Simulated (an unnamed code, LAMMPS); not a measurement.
# Glassy 44SiO2-26Al2O3-15K2O-15CaO (mol %) (91 atoms): cost and accuracy of settings, part 2 of 3

Aim: see how far forces, energy, pressure and gap of glassy 44SiO2-26Al2O3-15K2O-15CaO (mol %) (91 atoms) move when the settings change, and what each change costs. A setting counts as converged where the r.m.s. difference of forces stays under 1 % of the r.m.s. force.

unnamed code; Kohn-Sham DFT, PBE, PAW (set soft_2), plane waves.

The cell: 12 Si, 14 Al, 8 K, 4 Ca and 53 O. The quench rate of 25 K/ps far exceeds what a furnace or splat quench reaches. The network of bonds at the start is that of the classical potential that made the cell. Only the Γ point is sampled, in a cell whose shortest periodic width is 11 Å.

So far. Step 3 (Plane-wave single point): The r.m.s. force component of 0.79 eV/Å and the pressure of 7.3 GPa set the scale for the differences below.

## Step 4: Support functions low

With localised support functions most steps grow linearly with size, though the diagonalisation grows faster unless the density matrix is cut; this run measures error and cost at this size.

This step: Kohn-Sham DFT, PBE, PAW (set soft_2), localised support functions (low) (unnamed code).

File input.yaml:

```yaml
crystal:
  lattice:
    - [10.72837, 0.0, 0.0]
    - [0.0, 10.72837, 0.0]
    - [0.0, 0.0, 10.72837]
  atoms:
    [... the 91 atom lines of step 3 ...]
kpoints:
  mp_grid: { grid: [1, 1, 1] }
hamiltonian:
  xc: pbe
scf:
  occupations: { method: fermi_dirac, width: 0.025 }
  eigensolver: { kind: { support_functions: { accuracy: low } } }
  max_iter: 150
output:
  forces: true
  stress: true
  populations: true
  dos:
    method: { smearing: { sigma: 0.08 } }
    de: 0.1
    projected: { site_lists: { Al: [Al], Ca: [Ca], K: [K], O: [O], Si: [Si] } }
  eigenvalues: true
```

On the command line:

```sh
dft run input.yaml --threads 4 --pin off --max-ram 8192MiB --backend cpu --events-out ev --progress --plain --runs-dir out
```

Numbers of over 12 decimals in the logs are rounded to 6 here.

The log of the run:

```text
Warning: scf.eigensolver.kind.support_functions: disabling space-group detection — the functions' gradient is summed over unrotated k-points, so no spatial operation reduces the k-mesh or symmetrises the density; time reversal is kept, so that k and −k are solved as one point where they differ and the mesh holds both, and exact exchange and, on two spinor components, a DFT+U term hold to it where the run has them: [...]
settings of this run that can trade accuracy for cost: scf.eigensolver.kind.support_functions; scf.eigensolver.kind.support_functions.accuracy: low [...]
[...]
Crystal: 91 atoms, lattice volume = 1234.813 Å³
Basis set: ecut = 420 eV, 24111 PW (Γ), exchange–correlation on 150×150×150 points (8 copies of the dense FFT grid, shifted against one another)
Bands: 312, of which v1, the nominal top of the filled ones, is band 260 counted from 1 (259 counted from 0)
Symmetry: 1 space group operations
k-points: 1
[...]
SCF iter   1: F=—  HF=-64892.706571 eV  |F-HF|=—  |Δ(HF+E_count)|=         —  Δρ=9.83e-2  dr2=1.34e2  ethr=1.00e-1
[...]
SCF iter  11: F=—  HF=-64910.329402 eV  |F-HF|=—  |Δ(HF+E_count)|=   4.93e-3  Δρ=4.89e-5  dr2=5.17e-5  ethr=5.39e-8  κ⁻¹=2.6e-5(r=7)
SCF iter  12: F=-64910.333122 eV  HF=-64910.333128 eV  |F-HF|=6.15e-6  |Δ(HF+E_count)|=   3.73e-3  Δρ=3.36e-5  dr2=1.57e-5  ethr=9.94e-9
SCF 1 converged in 12 iterations: F = -64910.374126 eV  dr2 = 1.57e-5
[...]
output.dos: on the support functions the solved levels are converged up to 4.984 eV from the Fermi level, so that the curves end at 4.520 eV, below the run's highest bands: a larger scf.n_extra_bands or scf.max_iter (beside forces or a stress its default or more) can extend them
SCF converged after 12 iterations
Stability not checked: this state was not tested for a lower state beside it, because the mixer in use, unlike msr1, does not test its closes by its own steps (another_mixer; see scf.mixing.algorithm and scf.lower_state_search)
Free energy (F): -64910.374126 eV
[...]
Internal energy: -64910.374126 eV  (E = F + TS)
E sigma→0 (E₀):  -64910.374126 eV
Fermi energy:    6.314889 eV
[...]
Σ components = -64910.374126   (vs F -64910.374126, Δ=0.00e0)
--- Forces (eV/Å), atoms counted from 1 ---
  atom   1  Si     0.02548043    -1.62884453    -1.14323390
  atom   2  Si     0.60386256    -0.65460763    -0.98326457
  atom   3  Si     0.67217432     0.45118996    -0.04750728
  atom   4  Si     0.79102943     0.38248253    -0.08296712
[...]
atom  91  O      0.69274289    -0.38418610     1.24119601
  max |Σ_I F_I| component: 5.00e-3 eV/Å
--- Stress (GPa, compression-positive) ---
        6.209648      -0.578718       0.944799
       -0.578716       7.486157      -0.746727
        0.944810      -0.746719       8.191633
  P = ⅓ Tr σ = 7.2958 GPa (72.958 kbar)
--- Band table (eV) ---
[...]
--- Löwdin populations: 91 sites ---
  site symbol       q [e]
     0     Si      2.2761
     1     Si      2.2889
     2     Si      2.2758
[...]
90      O      6.8746
  spilling = 0.010938 (of n_electrons = 520.000000)
[...]
```

Run time: 4.2 min. Hardware: 4 threads of Arm Neoverse N1, shared host; peak memory 2.8 GiB; 15 min of CPU time.

The program notes that the band table was not solved further than the SCF left it and it switched symmetry off.

Keys that differ from the reference: support_functions.accuracy = "low" and scf.max_iter = 150.

Forces differ from the reference by 0.80 meV/Å r.m.s., 0.10 % of their size, well within a tolerance of 1 %; the energy by -4.4 meV/atom. It took 4.2 min and 12 cycles; the reference's time can't be set against it, since the two runs asked for unlike analyses.

## Step 5: Norm-conserving potentials (1240 eV)

Another set of potentials is tried, to see how much of the result hangs on them. Both sets freeze the same number of core electrons. Besides, the cutoff goes from 420 to 1240 eV.

This step: Kohn-Sham DFT, PBE, norm-conserving pseudopotentials, plane waves (unnamed code).

input.yaml, the sections that differ from step 4:

```yaml
hamiltonian:
  xc: pbe
  pseudopotentials: { kind: nc }
scf:
  occupations: { method: fermi_dirac, width: 0.025 }
output:
  forces: true
  stress: true
  populations: intrinsic
  dos:
    method: { smearing: { sigma: 0.1 } }
    de: 0.1
    projected: { site_lists: { Al: [Al], Ca: [Ca], K: [K], O: [O], Si: [Si] } }
  eigenvalues: true
# crystal, kpoints: as in step 4
```

The log of the run:

```text
[...]
Crystal: 91 atoms, lattice volume = 1234.813 Å³
Basis set: ecut = 1240 eV, 122321 PW (Γ), exchange–correlation on 250×250×250 points (8 copies of the dense FFT grid, shifted against one another)
Bands: 351, of which v1, the nominal top of the filled ones, is band 260 counted from 1 (259 counted from 0)
Symmetry: 1 space group operations
[...]
k-points: 1
[...]
SCF iter   1: F=—  HF=-38849.913635 eV  |F-HF|=—  |Δ(HF+E_count)|=         —  Δρ=9.47e-2  dr2=1.30e2  ethr=3.10e-3  ⟨swp⟩=11.0  Hψ=2231  notcnv=0  defer=51
[...]
SCF iter  12: F=—  HF=-38805.690253 eV  |F-HF|=—  |Δ(HF+E_count)|=   1.01e-6  Δρ=4.47e-6  dr2=2.23e-7  ethr=2.32e-10  ⟨swp⟩=2.0  Hψ=512  notcnv=0  defer=87
SCF iter  13: F=-38805.690253 eV  HF=-38805.690253 eV  |F-HF|=2.59e-9  |Δ(HF+E_count)|=   1.42e-7  Δρ=1.93e-6  dr2=4.07e-8  ethr=1.92e-11  ⟨swp⟩=21.0  Hψ=2836  notcnv=0
SCF 1 converged in 13 iterations: F = -38805.690253 eV  dr2 = 4.07e-8
SCF converged after 13 iterations
Free energy (F): -38805.690253 eV
[...]
Internal energy: -38805.690253 eV  (E = F + TS)
E sigma→0 (E₀):  -38805.690253 eV
Fermi energy:    6.331302 eV
[...]
Σ components = -38805.690253   (vs F -38805.690253, Δ=0.00e0)
--- Forces (eV/Å), atoms counted from 1 ---
  atom   1  Si     0.01442687    -1.63073060    -1.13714523
  atom   2  Si     0.59524108    -0.64746672    -0.96062232
  atom   3  Si     0.65351329     0.44791549    -0.04104853
  atom   4  Si     0.79015976     0.39528175    -0.08225242
[...]
atom  91  O      0.67567853    -0.36640178     1.24954396
  max |Σ_I F_I| component: 9.66e-5 eV/Å
--- Stress (GPa, compression-positive) ---
        6.150916      -0.575954       0.951972
       -0.575954       7.427565      -0.756610
        0.951972      -0.756610       8.152120
  P = ⅓ Tr σ = 7.2435 GPa (72.435 kbar)
--- Band table (eV) ---
[...]
--- intrinsic populations: 91 sites ---
  site symbol       q [e]
     0     Si      2.2442
     1     Si      2.2587
     2     Si      2.2428
[...]
90      O      6.9331
  spilling = -0.000000 (of n_electrons = 520.000000)
```

It took 3 min on 4 threads; peak memory 5.5 GiB; 11 min of CPU time.

Forces differ from the reference by 13 meV/Å r.m.s., 1.7 % of their size; the pressure by -0.044 GPa. It took 3 min and 13 cycles; the reference's time can't be set against it, since the two runs asked for unlike analyses.

## Step 6: Cutoff 300 eV

A lower cutoff means fewer plane waves; the question is what that does to the forces. It goes from 420 to 300 eV.

This step: Kohn-Sham DFT, PBE, PAW (set soft_2), plane waves (unnamed code).

input.yaml, the sections that differ from step 5:

```yaml
hamiltonian:
  xc: pbe
output:
  forces: true
  stress: true
  populations: true
  dos:
    method: { smearing: { sigma: 0.08 } }
    de: 0.1
    projected: { site_lists: { Al: [Al], Ca: [Ca], K: [K], O: [O], Si: [Si] } }
  eigenvalues: true
basis:
  ecutwfc: "300 eV"
# crystal, kpoints, scf: as in step 5
```

The log of the run:

```text
Warning: basis.ecutwfc = 300 eV is below the records' recommended 420 eV, and the density's cutoff is lower with it unless basis.ecutrho_ratio is high enough to keep the records' density cutoff: compare with a run at a higher cutoff
[...]
Crystal: 91 atoms, lattice volume = 1234.813 Å³
Basis set: ecut = 300 eV, 14531 PW (Γ), exchange–correlation on 128×128×128 points (8 copies of the dense FFT grid, shifted against one another)
Bands: 351, of which v1, the nominal top of the filled ones, is band 260 counted from 1 (259 counted from 0)
Symmetry: 1 space group operations
[...]
k-points: 1
[...]
SCF iter   1: F=—  HF=-64885.219917 eV  |F-HF|=—  |Δ(HF+E_count)|=         —  Δρ=1.69e-2  dr2=8.76e-1  ethr=1.77e-3  ⟨swp⟩=7.0  Hψ=1674  notcnv=0  defer=72
[...]
SCF iter  10: F=-64885.295841 eV  HF=-64885.295841 eV  |F-HF|=1.39e-8  |Δ(HF+E_count)|=   1.88e-8  Δρ=1.09e-6  dr2=1.89e-8  ethr=1.92e-11  ⟨swp⟩=2.0  Hψ=1093  notcnv=0
SCF 1 converged in 10 iterations: F = -64885.295841 eV  dr2 = 1.89e-8
[...]
SCF converged after 10 iterations
Free energy (F): -64885.295841 eV
[...]
Internal energy: -64885.295841 eV  (E = F + TS)
E sigma→0 (E₀):  -64885.295841 eV
Fermi energy:    6.307002 eV
[...]
--- Forces (eV/Å), atoms counted from 1 ---
  atom   1  Si     0.01391055    -1.62546491    -1.16247355
  atom   2  Si     0.60247530    -0.64072813    -0.97634561
  atom   3  Si     0.66223408     0.46225903    -0.05071960
  atom   4  Si     0.81581255     0.40291460    -0.09029447
  atom   5  Si    -0.88886557    -0.66835320    -0.05923317
  atom   6  Si     0.10480416    -1.19645492     0.79688020
  atom   7  Si     1.30373635     0.25298177    -0.33824816
  atom   8  Si     0.41977138    -0.14704135     0.88605843
  atom   9  Si     0.93627800    -0.70745085     0.12127967
  atom  10  Si    -0.57121728    -0.86418682    -0.95615969
  atom  11  Si     0.05069797     1.34288273     1.75618339
  atom  12  Si    -0.35015095     0.26318200    -0.02630529
  atom  13  Al     0.33773574     1.10716924     0.45808621
  atom  14  Al    -0.26854070     1.21372955     0.29573478
[...]
atom  90  O     -0.93350343    -0.09742890    -1.01713564
  atom  91  O      0.69637863    -0.35082890     1.34108029
  max |Σ_I F_I| component: 2.47e-4 eV/Å
--- Stress (GPa, compression-positive) ---
        6.264058      -0.605020       0.984820
       -0.605017       7.650851      -0.718454
        0.984832      -0.718447       8.288274
  P = ⅓ Tr σ = 7.4011 GPa (74.011 kbar)
--- Band table (eV) ---
[...]
--- Löwdin populations: 91 sites ---
  site symbol       q [e]
     0     Si      2.2602
     1     Si      2.2730
     2     Si      2.2599
[...]
90      O      6.8909
  spilling = 0.010183 (of n_electrons = 520.000000)
```

Run time: 72 s. Hardware: 4 threads; peak memory 1.1 GiB.

The program notes that the cutoff lies under the one recommended for these potentials.

Forces differ from the reference by 29 meV/Å r.m.s., 3.7 % of their size, over a tolerance of 1 %; the energy by +271 meV/atom, the pressure by +0.11 GPa and the gap by -0.025 eV. The setting is coarser than the default on purpose.

## Step 7: Functional r2SCAN (500 eV)

The meta-GGA r2SCAN uses the kinetic energy density as well as the density and its gradient. Besides, the cutoff goes from 420 to 500 eV.

This step: Kohn-Sham DFT, r2SCAN, PAW (set soft_2), plane waves (unnamed code).

input.yaml, the sections that differ from step 6:

```yaml
hamiltonian:
  xc: r2scan
output:
  forces: true
  stress: true
  populations: true
  dos:
    method: { smearing: { sigma: 0.15 } }
    de: 0.1
    projected: { site_lists: { Al: [Al], Ca: [Ca], K: [K], O: [O], Si: [Si] } }
  eigenvalues: true
# crystal, kpoints, scf: as in step 6
# basis: removed
```

The log of the run:

```text
[...]
Crystal: 91 atoms, lattice volume = 1234.813 Å³
Basis set: ecut = 500 eV, 31439 PW (Γ), exchange–correlation on 320×320×320 points (64 copies of the dense FFT grid, shifted against one another)
Bands: 351, of which v1, the nominal top of the filled ones, is band 260 counted from 1 (259 counted from 0)
Symmetry: 1 space group operations
[...]
k-points: 1
[...]
SCF iter   1: F=—  HF=-65122.046257 eV  |F-HF|=—  |Δ(HF+E_count)|=         —  Δρ=7.53e-3  dr2=7.71e-1  dr2_τ=6.21e0  ethr=1.77e-3  ⟨swp⟩=8.0  Hψ=1713  notcnv=0  defer=74
[...]
SCF iter   8: F=—  HF=-65124.722166 eV  |F-HF|=—  |Δ(HF+E_count)|=   1.44e-6  Δρ=6.16e-6  dr2=5.86e-7  dr2_τ=5.45e-8  ethr=9.17e-10  ⟨swp⟩=2.0  Hψ=505  notcnv=0  defer=87
SCF iter   9: F=-65124.722166 eV  HF=-65124.722166 eV  |F-HF|=6.69e-9  |Δ(HF+E_count)|=   3.24e-7  Δρ=2.61e-6  dr2=7.95e-8  dr2_τ=9.07e-9  ethr=1.92e-11  ⟨swp⟩=17.0  Hψ=2415  notcnv=0
SCF 1 converged in 9 iterations: F = -65124.722166 eV  dr2 = 7.95e-8
[...]
SCF converged after 9 iterations
Free energy (F): -65124.722166 eV
[...]
Internal energy: -65124.722166 eV  (E = F + TS)
E sigma→0 (E₀):  -65124.722166 eV
Fermi energy:    6.179001 eV
[...]
Σ components = -65124.722166   (vs F -65124.722166, Δ=0.00e0)
--- Forces (eV/Å), atoms counted from 1 ---
  atom   1  Si     0.06561283    -1.66595202    -1.16435941
  atom   2  Si     0.65601530    -0.73478608    -1.04978795
  atom   3  Si     0.76133252     0.46026479    -0.14040065
  atom   4  Si     0.75554410     0.32508999    -0.11175446
[...]
atom  91  O      0.67961384    -0.26932411     1.19577833
  max |Σ_I F_I| component: 1.90e-4 eV/Å
--- Stress (GPa, compression-positive) ---
        2.024702      -0.528521       0.994345
       -0.528524       3.305891      -0.755762
        0.994358      -0.755770       3.989253
  P = ⅓ Tr σ = 3.1066 GPa (31.066 kbar)
--- Band table (eV) ---
[...]
--- Löwdin populations: 91 sites ---
  site symbol       q [e]
     0     Si      2.2088
     1     Si      2.2214
     2     Si      2.2085
[...]
90      O      6.9076
  spilling = 0.010827 (of n_electrons = 520.000000)
```

Wall time 2 min (4 threads); peak memory 3.2 GiB.

Forces differ from the reference by 124 meV/Å r.m.s., 16 % of their size; the pressure by -4.2 GPa and the gap by +0.51 eV. It took 2 min and 9 cycles; the reference's time can't be set against it, since the two runs asked for unlike analyses.

## Step 8: With scf.initial_density.chi_scale = 0.1

Changed here: scf.initial_density.chi_scale = 0.1.

This step: Kohn-Sham DFT, PBE, PAW (set soft_2), plane waves (unnamed code).

input.yaml, the sections that differ from step 7:

```yaml
hamiltonian:
  xc: pbe
scf:
  occupations: { method: fermi_dirac, width: 0.025 }
  initial_density: { chi_scale: 0.1 }
output:
  forces: true
  stress: true
  populations: intrinsic
  dos:
    method: { smearing: { sigma: 0.1 } }
    de: 0.1
    projected: { site_lists: { Al: [Al], Ca: [Ca], K: [K], O: [O], Si: [Si] } }
  eigenvalues: true
# crystal, kpoints: as in step 7
```

The log of the run:

```text
[...]
Crystal: 91 atoms, lattice volume = 1234.813 Å³
Basis set: ecut = 420 eV, 24111 PW (Γ), exchange–correlation on 144×144×144 points (8 copies of the dense FFT grid, shifted against one another)
Bands: 351, of which v1, the nominal top of the filled ones, is band 260 counted from 1 (259 counted from 0)
Symmetry: 1 space group operations
[...]
k-points: 1
[...]
SCF iter   1: F=—  HF=-64987.929410 eV  |F-HF|=—  |Δ(HF+E_count)|=         —  Δρ=1.61e-1  dr2=1.25e3  ethr=3.10e-3  ⟨swp⟩=9.0  Hψ=1880  notcnv=0  defer=54
[...]
SCF iter  13: F=—  HF=-64909.974291 eV  |F-HF|=—  |Δ(HF+E_count)|=   9.16e-7  Δρ=8.12e-6  dr2=6.53e-7  ethr=6.31e-10  ⟨swp⟩=2.0  Hψ=521  notcnv=0  defer=87
SCF iter  14: F=-64909.974291 eV  HF=-64909.974291 eV  |F-HF|=3.39e-9  |Δ(HF+E_count)|=   2.39e-8  Δρ=2.13e-6  dr2=4.88e-8  ethr=1.92e-11  ⟨swp⟩=19.0  Hψ=2740  notcnv=0
SCF 1 converged in 14 iterations: F = -64909.974291 eV  dr2 = 4.88e-8
[...]
SCF converged after 14 iterations
Free energy (F): -64909.974291 eV
[...]
Internal energy: -64909.974291 eV  (E = F + TS)
E sigma→0 (E₀):  -64909.974291 eV
Fermi energy:    6.314716 eV
[...]
Σ components = -64909.974291   (vs F -64909.974291, Δ=0.00e0)
--- Forces (eV/Å), atoms counted from 1 ---
  atom   1  Si     0.02610989    -1.62777953    -1.14337717
  atom   2  Si     0.60371996    -0.65427451    -0.98246450
  atom   3  Si     0.67187463     0.45234692    -0.04851079
  atom   4  Si     0.79120627     0.38111098    -0.08324508
[...]
atom  91  O      0.69177493    -0.38523388     1.24098815
  max |Σ_I F_I| component: 7.25e-5 eV/Å
--- Stress (GPa, compression-positive) ---
        6.202255      -0.578509       0.944689
       -0.578506       7.476327      -0.747259
        0.944701      -0.747252       8.185694
  P = ⅓ Tr σ = 7.2881 GPa (72.881 kbar)
--- Band table (eV) ---
[...]
--- intrinsic populations: 91 sites ---
  site symbol       q [e]
     0     Si      2.2912
     1     Si      2.3052
     2     Si      2.2910
[...]
90      O      6.9504
  spilling = 0.000000 (of n_electrons = 520.000000)
```

Elapsed: 47 s, on 4 threads; peak memory 1.5 GiB; 3 min of CPU time.

Forces differ from the reference by 0.015 meV/Å r.m.s., 0.002 % of their size, well within a tolerance of 1 %.

## Step 9: The ladder side by side

Each row is set against the plane-wave reference (Kohn-Sham DFT, PBE, PAW (set soft_2), plane waves; r.m.s. force component 0.786 eV/Å). Energies are set beside the reference only for runs with its functional, potentials and electron count. The program adds a Pulay correction for the finite basis to its stress, so pressure follows the cutoff otherwise than in a code without one. Times are for 4 threads of Arm Neoverse N1, shared host. The reference's time includes grids, which some other runs skip.

| run | Δ force, r.m.s. (meV/Å) | share of r.m.s. force (%) | Δ energy (meV/atom) | Δ pressure (GPa) | Δ gap (eV) | cycles | time | host memory (GiB) |
| --- | --- | --- | --- | --- | --- | --- | --- | --- |
| reference | - | - | - | - | - | 9 | 65 s | 1.5 |
| support functions low | 0.802 | 0.102 | -4.39 | 0.0078 | 0 | 12 | 4.2 min | 2.8 |
| norm-conserving potentials (1240 eV) | 13.3 | 1.69 | - | -0.0445 | 0.0029 | 13 | 3 min | 5.5 |
| cutoff 300 eV | 28.8 | 3.66 | 271 | 0.113 | -0.0248 | 10 | 72 s | 1.1 |
| functional r2SCAN (500 eV) | 124 | 15.8 | - | -4.18 | 0.511 | 9 | 2 min | 3.2 |
| scf.initial_density.chi_scale = 0.1 | 0.015 | 0.002 | 0 | 0 | 0 | 14 | 47 s | 1.5 |

(Continued in part 3 of 3.)

[Logs are printed without paths, hosts, clocks, repeated set-up lines and the standing remarks that a program may print on its own settings, such as how far it seeks lower states.]

[Hosts, paths, dates, database ids (printed as entryN), source tags and the programs' standing remarks are cut or masked in the printed files.]
